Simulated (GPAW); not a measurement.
**Screening of a field by Cl-GeGe-Cl chair monolayer**

How does Cl-GeGe-Cl chair monolayer screen a perpendicular field?

Calculated with GPAW 26.7.0; GPAW, PAW setups; layer in a repeated cell with vacuum, relaxation of atoms and in-plane cell, in the first sound run; inputs show where later runs differ.

This is a report of a sequence of runs, with most program output left out.

### Step 1. The starting structure

The cell holds 4 atoms: 2 Cl and 2 Ge. Cell: a = 3.960 Å, b = 3.960 Å, c = 21.240 Å, α = 90.0°, β = 90.0°, γ = 120.0°. Vacuum lies along c.

### Step 2. Relaxation

Forces are removed first; all later runs use this geometry.

File run.py:

```python
import json
import numpy as np
from ase import Atoms
from ase.filters import FrechetCellFilter
from ase.optimize import BFGS
from gpaw import GPAW, PW

slab = Atoms(
    ['Cl', 'Ge', 'Ge', 'Cl'],
    positions=[
        [1.98000, 1.14315, 8.00000],
        [1.98000, 1.14315, 10.22000],
        [-0.00000, 2.28631, 11.02000],
        [-0.00000, 2.28631, 13.24000]],
    cell=[[3.96, 0.0, 0.0], [-1.98, 3.42946, 0.0], [0.0, 0.0, 21.24]],
    pbc=[True, True, True])

slab.calc = GPAW(mode=PW(600), xc='PBE', kpts={'size': (9, 9, 1), 'gamma': True},
                 occupations={'name': 'fermi-dirac', 'width': 0.05}, nbands='200%',
                 convergence={'density': 1e-05}, maxiter=200,
                 symmetry={'tolerance': 1e-3}, txt='slab.txt')
result = {}
# The in-plane cell is free; stress needs a cell that repeats along all three vectors
path = []
opt = BFGS(FrechetCellFilter(slab, mask=[1, 1, 0, 0, 0, 1]), maxstep=0.2)
opt.attach(lambda: path.append((slab.get_potential_energy(), slab.positions.tolist(), slab.get_forces().tolist())))
result['relaxed'] = bool(opt.run(fmax=0.02, steps=45))
result['path'] = path
result['cell'] = slab.cell.tolist()
print('in-plane lattice', slab.cell.cellpar().round(4)[[0, 1, 5]])
energy = slab.get_potential_energy()
fermi = slab.calc.get_fermi_level()
v = slab.calc.get_electrostatic_potential().mean((0, 1)) - fermi
n = slab.calc.get_pseudo_density().mean((0, 1))
L = slab.cell[2, 2]
z = np.arange(len(v)) * L / len(v)
low, high = slab.positions[:, 2].min(), slab.positions[:, 2].max()
below, above = np.interp([low - 5.8, high + 5.8], z, v)
slopes = [np.interp(x, z, np.gradient(v, z)) for x in (low - 5.8, high + 5.8)]
eps = np.array([[slab.calc.get_eigenvalues(k, s) for k in range(len(slab.calc.get_ibz_k_points()))]
                for s in range(slab.calc.get_number_of_spins())]) - fermi
top, bottom = eps[eps < 0].max(), eps[eps > 0].min()
dipole = slab.get_dipole_moment()[2]
print(f'energy {energy:.4f} eV, Fermi level {fermi:.4f} eV, dipole {dipole:.5f} e A')
print(f'potential 5.8 A off the faces, from the Fermi level: lower {below:.4f} eV, upper {above:.4f} eV')
print(f'slope of the potential there: lower {slopes[0]:.5f}, upper {slopes[1]:.5f} eV/A')
print(f'nearest levels on the mesh: {top:.4f} and {bottom:.4f} eV')
print('magnetic moment', round(slab.get_magnetic_moment(), 3))
result.update(energy=energy, fermi=fermi, dipole=dipole, below=below, above=above, slopes=slopes, edges=[top, bottom],
              z=z.tolist(), v=v.tolist(), n=n.tolist(), positions=slab.positions.tolist(),
              forces=slab.get_forces(apply_constraint=False).tolist(), moments=slab.get_magnetic_moments().tolist())
json.dump(result, open('result.json', 'w'))
```

Started as:

```bash
> OMP_NUM_THREADS=1 OPENBLAS_NUM_THREADS=1 python run.py
```

It took 3.9 min on 1 thread of Intel Xeon Platinum 8488C (Sapphire Rapids), shared host; peak memory 0.41 GiB.

Numbers from this step:

```
dipole along the normal                    : 0.001339 e·Å
levels nearest the Fermi level on the mesh : -0.02460, 1.183 eV from the Fermi level
```

Table of electrostatic potential energy of an electron (without an applied field's), less the Fermi level, planar mean by z:

| z (Å) | electrostatic potential energy of an electron (without an applied field's), less the Fermi level, planar mean (eV) |
| --- | --- |
| 0.0 | 6.23 |
| 0.5 | 6.23 |
| 1.0 | 6.23 |
| 1.5 | 6.23 |
| 2.0 | 6.23 |
| 2.5 | 6.23 |
| 3.0 | 6.23 |
| 3.5 | 6.23 |
| 4.0 | 6.23 |
| 4.5 | 6.23 |
| 5.0 | 6.23 |
| 5.5 | 6.23 |
| 6.0 | 6.21 |
| 6.5 | 6.13 |
| 7.0 | 5.62 |
| 7.5 | 2.66 |
| 8.0 | -6.22 |
| 8.5 | -0.705 |
| 9.0 | 3.14 |
| 9.5 | 0.590 |
| 10.0 | -7.48 |
| 10.5 | -12.9 |
| 11.0 | -11.6 |
| 11.5 | -2.52 |
| 12.0 | 2.53 |
| 12.5 | 2.22 |
| 13.0 | -5.63 |
| 13.5 | -1.29 |
| 14.0 | 4.78 |
| 14.5 | 5.99 |
| 15.0 | 6.19 |
| 15.5 | 6.23 |
| 16.0 | 6.23 |
| 16.5 | 6.23 |
| 17.0 | 6.23 |
| 17.5 | 6.23 |
| 18.0 | 6.23 |
| 18.5 | 6.23 |
| 19.0 | 6.23 |
| 19.5 | 6.23 |
| 20.0 | 6.23 |
| 20.5 | 6.23 |
| 21.0 | 6.23 |

The pseudo valence density, planar mean oscillates, so the rows of the table below give means over windows of 0.5 Å about each position, cut where the curve ends. Its maxima inside the range that stand out by 2 % of the span (Å: e/Å³): 7.79: 0.302, 8.32: 0.306, 9.91: 0.194, 10.62: 0.305, 11.33: 0.194, 12.92: 0.306, 13.45: 0.302. Its minima: 8.14: 0.290, 9.20: 0.106, 10.27: 0.131, 10.97: 0.131, 12.04: 0.106, 13.10: 0.290.

The pseudo valence density, planar mean by z; means over each step:

```
z (Å)  pseudo valence density, planar mean (e/Å³)
  4.5                                      7.8e-6
  5.0                                      4.5e-5
  5.5                                      2.6e-4
  6.0                                     0.00149
  6.5                                     0.00872
  7.0                                      0.0497
  7.5                                       0.200
  8.0                                       0.296
  8.5                                       0.265
  9.0                                       0.140
  9.5                                       0.132
 10.0                                       0.166
 10.5                                       0.232
 11.0                                       0.172
 11.5                                       0.164
 12.0                                       0.116
 12.5                                       0.202
 13.0                                       0.296
 13.5                                       0.269
 14.0                                       0.108
 14.5                                      0.0211
 15.0                                     0.00351
 15.5                                      5.8e-4
 16.0                                      9.8e-5
 16.5                                      1.8e-5
```

The relaxation lowered the energy of the cell by 0.218 eV (energies extrapolated to zero smearing; the optimiser's log prints free energies). The largest force left on a free atom is 0.015 eV/Å.

### Step 3. The slab's potential

The work function is the vacuum plateau of the electrostatic potential less the Fermi level; a dipole layer lets the two faces have plateaus of their own.

This step: GPAW, PAW setups; slab in vacuum (GPAW 26.7.0).

The cell differs from the one that the last finished run ended in (c 21.240 → 21.061 Å).

run.py, as its differences from that of step 2:

```diff
@@ -3,4 +3,2 @@
 from ase import Atoms
-from ase.filters import FrechetCellFilter
-from ase.optimize import BFGS
 from gpaw import GPAW, PW
@@ -10,22 +8,15 @@
     positions=[
-        [1.98000, 1.14315, 8.00000],
-        [1.98000, 1.14315, 10.22000],
-        [-0.00000, 2.28631, 11.02000],
-        [-0.00000, 2.28631, 13.24000]],
-    cell=[[3.96, 0.0, 0.0], [-1.98, 3.42946, 0.0], [0.0, 0.0, 21.24]],
-    pbc=[True, True, True])
+        [2.11346, 1.22020, 8.00000],
+        [2.11346, 1.22020, 10.19066],
+        [-0.00000, 2.44041, 10.87006],
+        [-0.00000, 2.44041, 13.06072]],
+    cell=[[4.22691, -0.0, 0.0], [-2.11346, 3.66061, 0.0], [0.0, 0.0, 21.0607]],
+    pbc=[True, True, False])
 
-slab.calc = GPAW(mode=PW(600), xc='PBE', kpts={'size': (9, 9, 1), 'gamma': True},
+slab.calc = GPAW(mode=PW(400), xc='PBE', kpts={'size': (9, 9, 1), 'gamma': True},
                  occupations={'name': 'fermi-dirac', 'width': 0.05}, nbands='200%',
                  convergence={'density': 1e-05}, maxiter=200,
+                 poissonsolver={'dipolelayer': 'xy'},
                  symmetry={'tolerance': 1e-3}, txt='slab.txt')
 result = {}
-# The in-plane cell is free; stress needs a cell that repeats along all three vectors
-path = []
-opt = BFGS(FrechetCellFilter(slab, mask=[1, 1, 0, 0, 0, 1]), maxstep=0.2)
-opt.attach(lambda: path.append((slab.get_potential_energy(), slab.positions.tolist(), slab.get_forces().tolist())))
-result['relaxed'] = bool(opt.run(fmax=0.02, steps=45))
-result['path'] = path
-result['cell'] = slab.cell.tolist()
-print('in-plane lattice', slab.cell.cellpar().round(4)[[0, 1, 5]])
 energy = slab.get_potential_energy()
```

The job ended after 16 s (1 thread; peak memory 0.22 GiB).

Numbers from this step:

```yaml
dipole_along_the_normal: 0.001612 e·Å
levels_nearest_the_fermi_level_on_the_mesh: -0.02465, 1.183 eV from the Fermi level
upper_work_function: 6.232 eV
lower_work_function: 6.236 eV
```

Electrostatic potential energy of an electron (without an applied field's), less the Fermi level, planar mean against z:

z (Å), electrostatic potential energy of an electron (without an applied field's), less the Fermi level, planar mean (eV) and a bar from the least value:
```
      0.0        6.2 ##############################
      0.5        6.2 ##############################
      1.0        6.2 ##############################
      1.5        6.2 ##############################
      2.0        6.2 ##############################
      2.5        6.2 ##############################
      3.0        6.2 ##############################
      3.5        6.2 ##############################
      4.0        6.2 ##############################
      4.5        6.2 ##############################
      5.0        6.2 ##############################
      5.5        6.2 ##############################
      6.0        6.2 ##############################
      6.5        6.1 ##############################
      7.0        5.4 #############################
      7.5        1.4 ######################
      8.0       -6.7 ##########
      8.5        0.7 #####################
      9.0        3.0 #########################
      9.5       -0.4 ####################
     10.0       -9.3 ######
     10.5      -12.9 
     11.0      -10.3 ####
     11.5       -1.2 ##################
     12.0        2.9 #########################
     12.5        1.4 ######################
     13.0       -6.7 ##########
     13.5        0.4 #####################
     14.0        5.2 ############################
     14.5        6.1 ##############################
     15.0        6.2 ##############################
     15.5        6.2 ##############################
     16.0        6.2 ##############################
     16.5        6.2 ##############################
     17.0        6.2 ##############################
     17.5        6.2 ##############################
     18.0        6.2 ##############################
     18.5        6.2 ##############################
     19.0        6.2 ##############################
     19.5        6.2 ##############################
     20.0        6.2 ##############################
     20.5        6.2 ##############################
```

The pseudo valence density, planar mean oscillates, so the rows of the table below give means over windows of 1 Å about each position, cut where the curve ends. Its maxima inside the range that stand out by 2 % of the span (Å: e/Å³): 7.7: 0.306, 8.2: 0.302, 9.9: 0.184, 10.5: 0.305, 11.2: 0.184, 12.9: 0.302, 13.3: 0.306. Its minima: 8.0: 0.290, 9.2: 0.105, 10.1: 0.126, 11.0: 0.126, 11.8: 0.105, 13.1: 0.290.

Pseudo valence density, planar mean against z; means over each step:

```csv
z (Å),"pseudo valence density, planar mean (e/Å³)"
4,2.7e-6
5,8.8e-5
6,0.00302
7,0.0850
8,0.285
9,0.148
10,0.181
11,0.187
12,0.142
13,0.286
14,0.0995
15,0.00380
16,1.1e-4
17,3.4e-6
```

The potential is flat to 1.5e-4 eV/Å where it is read, so the vacuum is wide enough.

### Step 4. In a field

A uniform field along the normal polarises the slab; the atoms stay fixed, so this is the electronic response alone.

run.py, as its differences from that of step 3:

```diff
@@ -4,2 +4,3 @@
 from gpaw import GPAW, PW
+from gpaw.external import ConstantElectricField
 
@@ -19,2 +20,3 @@
                  poissonsolver={'dipolelayer': 'xy'},
+                 external=ConstantElectricField(-0.2, [0, 0, 1]),
                  symmetry={'tolerance': 1e-3}, txt='slab.txt')
```

The job ended after 44 s (1 thread; peak memory 0.33 GiB).

Numbers from this step:

```yaml
dipole_along_the_normal: -0.09735 e·Å
levels_nearest_the_fermi_level_on_the_mesh: -0.02466, 1.183 eV from the Fermi level
potential_below_the_slab_the_applied_field_s_own_ramp_left_out: 5.666 eV from the Fermi level
potential_above_the_slab_the_applied_field_s_own_ramp_left_out: 6.804 eV from the Fermi level
```

Electrostatic potential energy of an electron (without an applied field's), less the Fermi level, planar mean against z:

| z (Å) | electrostatic potential energy of an electron (without an applied field's), less the Fermi level, planar mean (eV) |
| --- | --- |
| 0.0 | 6.23 |
| 0.5 | 5.67 |
| 1.0 | 5.67 |
| 1.5 | 5.67 |
| 2.0 | 5.67 |
| 2.5 | 5.67 |
| 3.0 | 5.67 |
| 3.5 | 5.67 |
| 4.0 | 5.67 |
| 4.5 | 5.66 |
| 5.0 | 5.66 |
| 5.5 | 5.66 |
| 6.0 | 5.64 |
| 6.5 | 5.53 |
| 7.0 | 4.84 |
| 7.5 | 0.942 |
| 8.0 | -7.14 |
| 8.5 | 0.319 |
| 9.0 | 2.79 |
| 9.5 | -0.604 |
| 10.0 | -9.36 |
| 10.5 | -12.9 |
| 11.0 | -10.2 |
| 11.5 | -1.00 |
| 12.0 | 3.13 |
| 12.5 | 1.70 |
| 13.0 | -6.30 |
| 13.5 | 0.904 |
| 14.0 | 5.71 |
| 14.5 | 6.62 |
| 15.0 | 6.77 |
| 15.5 | 6.80 |
| 16.0 | 6.80 |
| 16.5 | 6.80 |
| 17.0 | 6.80 |
| 17.5 | 6.80 |
| 18.0 | 6.80 |
| 18.5 | 6.80 |
| 19.0 | 6.80 |
| 19.5 | 6.80 |
| 20.0 | 6.80 |
| 20.5 | 6.80 |

Force by atom:

```
atom  x (eV/Å)  y (eV/Å)  z (eV/Å)    size
 Cl1    0.0000    0.0000    0.0930  0.0930
 Ge2    0.0000    0.0001   -0.0654  0.0654
 Ge3    0.0000   -0.0001   -0.0958  0.0958
 Cl4    0.0000    0.0000    0.0687  0.0687
```

The dipole is now -0.0974 e Å, against 0.0016 in the run without a field.

### Step 5. In a field

run.py, as its differences from that of step 4:

```diff
@@ -20,3 +20,3 @@
                  poissonsolver={'dipolelayer': 'xy'},
-                 external=ConstantElectricField(-0.2, [0, 0, 1]),
+                 external=ConstantElectricField(-0.1, [0, 0, 1]),
                  symmetry={'tolerance': 1e-3}, txt='slab.txt')
```

Elapsed: 44 s, on 1 thread; peak memory 0.33 GiB.

This step gave:

| Item | Value |
| --- | --- |
| dipole along the normal | -0.04867 e·Å |
| levels nearest the Fermi level on the mesh | -0.02468, 1.183 eV from the Fermi level |
| potential below the slab, the applied field's own ramp left out | 5.950 eV from the Fermi level |
| potential above the slab, the applied field's own ramp left out | 6.519 eV from the Fermi level |

Table of electrostatic potential energy of an electron (without an applied field's), less the Fermi level, planar mean by z:

```
z (Å)  electrostatic potential energy of an electron (without an applied field's), less the Fermi level, planar mean (eV)
    0                                                                                                                6.23
    1                                                                                                                5.95
    2                                                                                                                5.95
    3                                                                                                                5.95
    4                                                                                                                5.95
    5                                                                                                                5.95
    6                                                                                                                5.93
    7                                                                                                                5.11
    8                                                                                                               -6.93
    9                                                                                                                2.91
   10                                                                                                               -9.30
   11                                                                                                               -10.2
   12                                                                                                                3.01
   13                                                                                                               -6.50
   14                                                                                                                5.44
   15                                                                                                                6.49
   16                                                                                                                6.52
   17                                                                                                                6.52
   18                                                                                                                6.52
   19                                                                                                                6.52
   20                                                                                                                6.52
```

Force by atom:

```csv
atom,x (eV/Å),y (eV/Å),z (eV/Å),size
Cl1,0.0000,0.0000,0.0531,0.0531
Ge2,0.0000,0.0001,-0.0254,0.0254
Ge3,0.0000,-0.0001,-0.0552,0.0552
Cl4,0.0000,0.0000,0.0277,0.0277
```

The dipole is now -0.0487 e Å, against 0.0016 in the run without a field.

### Step 6. Field on

run.py, as its differences from that of step 5:

```diff
@@ -20,3 +20,3 @@
                  poissonsolver={'dipolelayer': 'xy'},
-                 external=ConstantElectricField(-0.1, [0, 0, 1]),
+                 external=ConstantElectricField(-0.05, [0, 0, 1]),
                  symmetry={'tolerance': 1e-3}, txt='slab.txt')
```

Run time: 45 s. Hardware: 1 thread; peak memory 0.33 GiB.

The electrostatic potential energy of an electron (without an applied field's), less the Fermi level, planar mean by z:

z (Å), electrostatic potential energy of an electron (without an applied field's), less the Fermi level, planar mean (eV) and a bar from the least value:
```
      0.0        6.2 ##############################
      0.5        6.1 ##############################
      1.0        6.1 ##############################
      1.5        6.1 ##############################
      2.0        6.1 ##############################
      2.5        6.1 ##############################
      3.0        6.1 ##############################
      3.5        6.1 ##############################
      4.0        6.1 ##############################
      4.5        6.1 ##############################
      5.0        6.1 ##############################
      5.5        6.1 ##############################
      6.0        6.1 ##############################
      6.5        5.9 #############################
      7.0        5.2 ############################
      7.5        1.3 ######################
      8.0       -6.8 #########
      8.5        0.6 #####################
      9.0        3.0 #########################
      9.5       -0.5 ###################
     10.0       -9.3 ######
     10.5      -12.9 
     11.0      -10.3 ####
     11.5       -1.1 ##################
     12.0        2.9 #########################
     12.5        1.5 ######################
     13.0       -6.6 ##########
     13.5        0.5 #####################
     14.0        5.3 ############################
     14.5        6.2 ##############################
     15.0        6.3 ##############################
     15.5        6.4 ##############################
     16.0        6.4 ##############################
     16.5        6.4 ##############################
     17.0        6.4 ##############################
     17.5        6.4 ##############################
     18.0        6.4 ##############################
     18.5        6.4 ##############################
     19.0        6.4 ##############################
     19.5        6.4 ##############################
     20.0        6.4 ##############################
     20.5        6.4 ##############################
```

### Step 7. In a field

run.py, as its differences from that of step 6:

```diff
@@ -20,3 +20,3 @@
                  poissonsolver={'dipolelayer': 'xy'},
-                 external=ConstantElectricField(-0.05, [0, 0, 1]),
+                 external=ConstantElectricField(0.05, [0, 0, 1]),
                  symmetry={'tolerance': 1e-3}, txt='slab.txt')
```

It took 45 s on 1 thread; peak memory 0.33 GiB.

(Continued in part 2 of 2.)

[Logs are printed without paths, hosts, clocks, repeated set-up lines and the standing remarks that a program may print on its own settings, such as how far it seeks lower states.]

[Hosts, paths, dates, database ids (printed as entryN), source tags and the programs' standing remarks are cut or masked in the printed files.]
